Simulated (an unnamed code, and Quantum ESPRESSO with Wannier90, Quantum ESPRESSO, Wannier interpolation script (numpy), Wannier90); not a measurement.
## 2H CrTe2 monolayer in the unnamed code and in Quantum ESPRESSO with Wannier90

Aim: run one cell of 2H CrTe2 monolayer through two programs and see how far the Hall conductivities agree.

Program: unnamed code, and Quantum ESPRESSO with Wannier90. Level of theory: PBE, plane waves, spinors with spin–orbit coupling; Wannier interpolation. Results are calculated unless marked as measured.

Most raw output is cut from this account.

## 1. The starting structure

The cell holds 3 atoms: 1 Cr and 2 Te. Its edges and angles: a = 3.529 Å, b = 3.529 Å, c = 16.590 Å, α = 90.0°, β = 90.0°, γ = 120.0°. own sheet built from covalent radii, 13 A of vacuum; start for a relaxation. Vacuum lies along c.

As a file:

```cif
data_structure
_symmetry_space_group_name_H-M 'P 1'
_symmetry_Int_Tables_number 1
_cell_length_a 3.5290
_cell_length_b 3.5290
_cell_length_c 16.5900
_cell_angle_alpha 90.000
_cell_angle_beta 90.000
_cell_angle_gamma 120.000
_cell_volume 178.93
loop_
_atom_site_label
_atom_site_type_symbol
_atom_site_fract_x
_atom_site_fract_y
_atom_site_fract_z
_atom_site_occupancy
Cr1 Cr 0.00000 0.00000 0.50000 1
Te2 Te 0.33333 0.66667 0.60813 1
Te3 Te 0.33333 0.66667 0.39187 1
```

 

## 2. Coarse relaxation

The built sheet is only a guess, so atoms and in-plane cell are relaxed first, cheaply: no spin–orbit coupling and a coarse mesh. The height of the cell is held.

input.yaml

```yaml
crystal:
  lattice:
    - [3.52898, 0.0, 0.0]
    - [-1.76449, 3.056186, 0.0]
    - [0.0, 0.0, 16.59]
  atoms:
    - { symbol: Cr, position: [0.0, 0.0, 0.5], spin: 3.0 }
    - { symbol: Te, position: [0.33333333, 0.66666667, 0.60812708] }
    - { symbol: Te, position: [0.33333333, 0.66666667, 0.39187292] }
magnetization:
  spin_polarized: true
kpoints:
  mp_grid: { grid: [6, 6, 1] }
scf:
  occupations: { method: fermi_dirac, width: 0.05 }
  max_iter: 100
  lower_state_search: "off"
hamiltonian:
  xc: pbe
  pseudopotentials: { kind: paw, paw: { folder: soft_1 } }
relax:
  adjacent_minimum: "off"
  f_tol: 0.05
  max_steps: 40
  cell: { fix: [c, alpha, beta] }
```

Started as:

```bash
> dft run input.yaml --threads 4 --pin off --max-ram 10240MiB --backend cpu --events-out ev --progress --plain --runs-dir out
```

Run time: 7.7 s. Hardware: 4 threads of Intel Xeon Platinum 8375C at 2.90GHz (Ice Lake), shared host; peak memory 0.55 GiB.

The steps of the relaxation:

```
step  energy less that of the first step (eV)  largest force component (eV/Å)  pressure (GPa)  volume (Å³)
   1                                   0.0000                          0.4497            0.38       178.93
   2                                  -0.0237                          0.8844            1.01       195.87
   3                                  -0.0966                          0.0098            0.17       189.92
   4                                  -0.0980                          0.0447            0.00       191.37
   5                                  -0.0984                          0.0064            0.00       192.15
  6*                                  -0.0995                          0.0069           -0.01       192.15
```

Relaxation steps marked * repeat the geometry before them on a plane-wave basis chosen anew for their cell, so energy and pressure can jump there.

Forces are held to the 12 operations that the run works with; a distortion that breaks them can't arise in this run.

```csv
cell as run,before,after,change
a (Å),3.529,3.657,+3.6 %
b (Å),3.529,3.657,+3.6 %
```

The atoms that moved most (Å, along periodic axes as changes of fractional coordinates times the final cell, across vacuum about the mean position):

```csv
atom,dx,dy,dz,length
Te2,0.000,0.000,-0.098,0.098
Te3,0.000,0.000,0.098,0.098
```

The relaxed structure:

```
Cr Te
1.0
     3.65710    0.00000    0.00000
    -1.82855    3.16715    0.00000
     0.00000    0.00000   16.59000
Cr Te
1 2
Direct
  0.00000 0.00000 0.50000
  0.33333 0.66667 0.60220
  0.33333 0.66667 0.39780
```

## 3. Relaxation

A finer mesh and a tighter force limit carry the relaxation on; a new start also renews the basis for the changed cell.

input.yaml, the sections that differ from step 2:

```yaml
crystal:
  lattice:
    - [3.6571041673, 0.0, 0.0]
    - [-1.8285520836, 3.1671451131, 0.0]
    - [0.0, 0.0, 16.59]
  atoms:
    - { symbol: Cr, position: [0.0, 0.0, 0.5], spin: 3.0 }
    - { symbol: Te, position: [0.3333333333, 0.6666666667, 0.6021958879] }
    - { symbol: Te, position: [0.3333333333, 0.6666666667, 0.3978041121] }
kpoints:
  mp_grid: { grid: [8, 8, 1] }
relax:
  adjacent_minimum: "off"
  f_tol: 0.01
  max_steps: 60
  cell: { fix: [c, alpha, beta] }
# magnetization, scf, hamiltonian: as in step 2
```

Elapsed: 8.4 s, on 4 threads; peak memory 0.57 GiB; 31 s of CPU time.

Little changed from the start: no atom moved by 0.005 Å and no cell edge by 0.1 %.

The relaxations use PAW potentials, the runs below norm-conserving ones.

## 4. The state with spin–orbit coupling, the unnamed code

Anomalous and spin Hall currents need spin–orbit coupling here, so the states are spinors from the start. The run fixes the density and the energy scale for the windows of the Wannier step. With the coupling on, the direction of the moments lowers the symmetry and decides which components may be finite. A path through the zone is solved too, as a test for the model.

Starting order: parallel moments, majority spin along (0.00, 0.00, 1.00).

input.yaml

```yaml
crystal:
  lattice:
    - [3.6589113368, 0.0, 0.0]
    - [-1.8294556684, 3.1687101679, 0.0]
    - [0.0, 0.0, 16.59]
  atoms:
    - { symbol: Cr, position: [0.0, 0.0, 0.5], spin: 3.0, spin_axis: [0.0, 0.0, 1.0] }
    - { symbol: Te, position: [0.3333333333, 0.6666666667, 0.6019888114] }
    - { symbol: Te, position: [0.3333333333, 0.6666666667, 0.3980111886] }
kpoints:
  mp_grid: { grid: [7, 7, 1] }
  band_path:
    path:
      - [0.0, 0.0, 0.0]
      - [0.5, 0.0, 0.0]
      - [0.3333333333, 0.3333333333, 0.0]
      - [0.0, 0.0, 0.0]
    npoints: 15
scf:
  occupations: { method: fermi_dirac, width: 0.05 }
  n_extra_bands: 12
  max_iter: 120
  lower_state_search: "off"
  convergence: { dr2_threshold: 1.0e-08 }
hamiltonian:
  xc: pbe
  pseudopotentials: { kind: nc_fr }
magnetization:
  noncollinear: true
  spin_orbit: true
basis:
  ecutwfc: 1020.0
output:
  write_bands: true
  eigenvalues: true
checkpoint:
  write: ck
```

Elapsed: 73 s, on 4 threads; peak memory 3.1 GiB.

This step gave:

```yaml
fermi_energy: 1.359 eV
magnetization: 2.068 μB
```

The run ends ferromagnetic, in the typed pattern.

The cutoff lies under the one recommended for these potentials, to save time; total energies need not be converged at it.

## 5. Topological invariants

The run restarts from the converged density, follows the filled states over planes of the zone, and reads parities where the symmetry of the state allows it.

input.yaml, the sections that differ from step 4:

```yaml
kpoints:
  mp_grid: { grid: [7, 7, 1] }
checkpoint:
  read: ck
output:
  topological_invariants: true
# crystal, scf, hamiltonian, magnetization, basis: as in step 4
```

Elapsed: 89 s, on 4 threads; peak memory 3.8 GiB.

Planes of the zone:

| normal | place | result |
| --- | --- | --- |
| b3 | centre | bands touch or are unresolved |

The lowest 46 bands and the next ones touch, or come too close for this mesh to tell, so no index of the whole zone is read.

## 6. Wannier functions

The dense sums are done on a tight-binding model made from this coarse mesh. The frozen window covers the Fermi energy, where the model has to be best; the outer window reaches high to give the trial orbitals states to project on.

Trial orbitals: Cr 4s, Cr 3d, Te 5s and Te 5p (28 spinor functions). The windows are counted from the Fermi energy of the run before: outer to 10.4 eV above it, frozen to 3.0 eV.

Edit input.yaml of step 5 so:

```diff
@@ -27,3 +27,12 @@
   read: ck
+  post_process_only: true
 output:
-  topological_invariants: true
+  wannier:
+    kmesh: [4, 4, 1]
+    projections:
+      - { species: Cr, l: s, shell: 4 }
+      - { species: Cr, l: d, shell: 3 }
+      - { species: Te, l: s, shell: 5 }
+      - { species: Te, l: p, shell: 5 }
+    seedname: w
+    disentanglement: { window: [-11.27, 11.74], frozen_window: [-11.27, 4.36] }
```

The job ended after 55 s (4 threads; peak memory 2.4 GiB; 3.6 min of CPU time).

The run warns that some states missed the solver's threshold; the test on the path below shows whether that reached the model.

The run wrote the overlaps, projections and energies for the next step.

## 7. Berry-phase sums

The Berry curvature peaks sharply where spin–orbit coupling splits states near the Fermi energy, so the sum is repeated on finer meshes, and a temperature smooths the occupation step.

A script picks the subspace from the projections, lowers the spread by a short descent, and takes spin and orbital operators from the orthonormalised projections. Pairs of states closer than 0.02 eV are damped in the spin and orbital sums (the key broadening serves the optics alone). Meshes are rounded to multiples of the Wannier mesh, and the results are averaged over the point group, which imposes its zeros and equalities. The tops of the windows are set anew from the energies on the Wannier mesh. The cell holds 16.6 Å along the normal, vacuum included. Logs give S/cm of that cell; tables and results give the sheet's conductance, and components with a current or field along the normal have no meaning. The axis is that of the majority spin, which the programs print as a positive magnetization.

berry.in

```
seed = w
model = projections
fermi_energy = 1.35910
temperature = 100
threads = 4
electrons = 18
moments = -0.000 0.000 2.277  -0.000 0.000 -0.140  0.000 -0.000 -0.140
meshes = 52 52 1  112 112 1  164 164 1
reduce_mesh = true
outer_window = -11.27 11.51
frozen_window = -11.27 4.36
subspace_iterations = 15
spread_steps = 150
start = atomic
broadening = 0.05
plane = -0.5 -0.5 -0.0  1 0 0  0 1 0
plane_points = 61
node_window = 0.2
node_mesh = 14
tight_binding_limit = true
bands_file = bands.tsv
path = 0 0 0  0.5 -0 0  0.33333333 0.33333333 0  0 0 0
check_window = 1.5
```

Started as:

```bash
> python berry.py berry.in
```

Elapsed: 7.8 s, on 4 threads; peak memory 0.14 GiB; 20 s of CPU time.

The model follows the run's bands within 1.5 eV of the Fermi energy to 30 meV r.m.s. and 148 meV at worst, inside the 50 and 400 meV that were set as limits.

On the meshes from coarse to fine the Hall conductance at 100 K reads -0.116, -0.112 and -0.113 e²/h. The value is small, and the last step changes it by about 9.4e-4.

On the meshes from coarse to fine the spin Hall component z:xy at 100 K reads -0.013, -0.025 and -0.024 (hbar/e) e²/h. The value is small, and the last step changes it by about 8.6e-4.

T = 100 K, mesh [164, 164, 1]. Table of anomalous Hall conductivity, xy by shift of the Fermi energy, zero at the neutral filling:

```
shift of the Fermi energy (eV)  anomalous Hall conductivity, xy (e²/h)
                         -1.50                                    1.24
                         -1.40                                    1.54
                         -1.30                                   0.501
                         -1.20                                   0.656
                         -1.10                                   0.841
                         -1.00                                    0.04
                         -0.90                                  -0.971
                         -0.80                                   0.639
                         -0.65                                    1.36
                         -0.55                                    1.35
                         -0.45                                   0.132
                         -0.35                                   0.098
                         -0.25                                   0.079
                         -0.15                                   0.029
                         -0.05                                  -0.066
                          0.00                                  -0.113
                          0.05                                  -0.117
                          0.15                                  -0.101
                          0.25                                  -0.081
                          0.35                                   -0.09
                          0.45                                  -0.106
                          0.55                                  -0.127
                          0.65                                  -0.176
                          0.80                                  -0.222
                          0.90                                  -0.242
                          1.00                                   0.463
                          1.10                                   -1.72
                          1.20                                  -0.617
                          1.30                                  -0.714
                          1.40                                  -0.707
                          1.50                                   -0.74
```

T = 100 K, mesh [164, 164, 1]. Spin Hall conductivity, z:xy against shift of the Fermi energy, zero at the neutral filling:

```
shift of the Fermi energy (eV)  spin Hall conductivity, z:xy ((hbar/e) e²/h)
                         -1.50                                         0.009
                         -1.35                                         0.287
                         -1.20                                         0.482
                         -1.05                                         0.193
                         -0.95                                        -0.364
                         -0.80                                         0.286
                         -0.65                                         0.714
                         -0.50                                         0.248
                         -0.35                                        -0.023
                         -0.20                                        -0.112
                         -0.05                                        -0.061
                          0.00                                        -0.024
                          0.05                                         0.002
                          0.20                                        -0.005
                          0.35                                        -0.002
                          0.50                                         0.011
                          0.65                                         0.013
                          0.80                                         0.027
                          0.95                                         0.036
                          1.05                                         0.135
                          1.20                                         0.237
                          1.35                                         0.236
                          1.50                                         0.269
```

## 8. The state with spin–orbit coupling, Quantum ESPRESSO

The second program starts from the same cell and the same pattern of moments (typed as fractions of the valence charge, somewhat larger).

Starting order: parallel moments, majority spin along (0.00, 0.00, 1.00).

scf.in

```
&control
  calculation = 'scf', prefix = 'w', outdir = './tmp', pseudo_dir = './pseudo'
/
&system
  ibrav = 0, nat = 3, ntyp = 2
  ecutwfc = 80
  occupations = 'smearing', smearing = 'mp', degauss = 0.009996
  nbnd = 59
  noncolin = .true., lspinorb = .true.
  starting_magnetization(1) = 0.321, angle1(1) = 0.0000, angle2(1) = 0.0000
/
&electrons
  conv_thr = 1e-09, mixing_beta = 0.2, mixing_mode = 'plain', electron_maxstep = 100
/
CELL_PARAMETERS angstrom
 3.65891134 -0.00000000 0.00000000
 -1.82945567 3.16871017 0.00000000
 0.00000000 0.00000000 16.59000000
ATOMIC_SPECIES
 Cr 1.0 Cr.upf
 Te 1.0 Te.upf
ATOMIC_POSITIONS crystal
 Cr 0.00000000 -0.00000000 0.50000000
 Te 0.33333333 0.66666667 0.60198881
 Te 0.33333333 0.66666667 0.39801119
K_POINTS automatic
 7 7 1 0 0 0
```

Started as:

```bash
> OMP_NUM_THREADS=1 mpirun -n 4 pw.x -nk 4 -in scf.in > scf.out
```

This step gave:

| Item | Value |
| --- | --- |
| Fermi energy | 1.354 eV |
| magnetization | 0, 0, 2.07 μB |
| absolute magnetization | 3.34 μB |

The run ends ferromagnetic, in the typed pattern.

## 9. Non-self-consistent run

This interface needs every point of a uniform mesh, without symmetry, and many empty states for the outer window.

nscf.in

```
&control
  calculation = 'nscf', prefix = 'w', outdir = './tmp', pseudo_dir = './pseudo', verbosity = 'low'
/
&system
  ibrav = 0, nat = 3, ntyp = 2
  ecutwfc = 80
  occupations = 'smearing', smearing = 'mp', degauss = 0.009996
  nbnd = 122
  noncolin = .true., lspinorb = .true.
  starting_magnetization(1) = 0.321, angle1(1) = 0.0000, angle2(1) = 0.0000
  nosym = .true., noinv = .true.
/
&electrons
  conv_thr = 1e-09, mixing_beta = 0.2, mixing_mode = 'plain', electron_maxstep = 100, diago_full_acc = .true.
/
CELL_PARAMETERS angstrom
 3.65891134 -0.00000000 0.00000000
 -1.82945567 3.16871017 0.00000000
 0.00000000 0.00000000 16.59000000
ATOMIC_SPECIES
 Cr 1.0 Cr.upf
 Te 1.0 Te.upf
ATOMIC_POSITIONS crystal
 Cr 0.00000000 -0.00000000 0.50000000
 Te 0.33333333 0.66666667 0.60198881
 Te 0.33333333 0.66666667 0.39801119
K_POINTS crystal
16
 0.0000000000 0.0000000000 0.0000000000 0.06250000
 0.0000000000 0.2500000000 0.0000000000 0.06250000
 0.0000000000 0.5000000000 0.0000000000 0.06250000
 ... (the rest of the uniform mesh)
```

Started as:

```bash
> OMP_NUM_THREADS=1 mpirun -n 4 pw.x -nk 4 -in nscf.in > nscf.out
```

## 10. Overlaps, projections and spin matrices

Overlaps between neighbouring points give spreads and the position operator; the spin matrices serve the spin current.

pw2wan.in

```
&inputpp
  outdir = './tmp', prefix = 'w', seedname = 'w'
  write_mmn = .true., write_amn = .true., write_spn = .true., spn_formatted = .true.
/
```

Started as:

```bash
> OMP_NUM_THREADS=1 mpirun -n 4 pw2wannier90.x -in pw2wan.in > pw2wannier90.out
```

(Part 1 of 2 ends here.)

[Logs and program files are shortened in this print: banners, set-up blocks, solver, clock and traceback lines can be left out without a mark of their own.]

[Logs are printed without paths, hosts, clocks, repeated set-up lines and the standing remarks that a program may print on its own settings, such as how far it seeks lower states.]

[Hosts, paths, dates, database ids (printed as entryN), source tags and the programs' standing remarks are cut or masked in the printed files.]

[Where a cell is said to come from a database of computed structures, the database is the Materials Project.]

[Lattice constants of own cells that a recipe calls measured were typed without a cited source.]

[This study's Quantum ESPRESSO runs used version 7.5.]
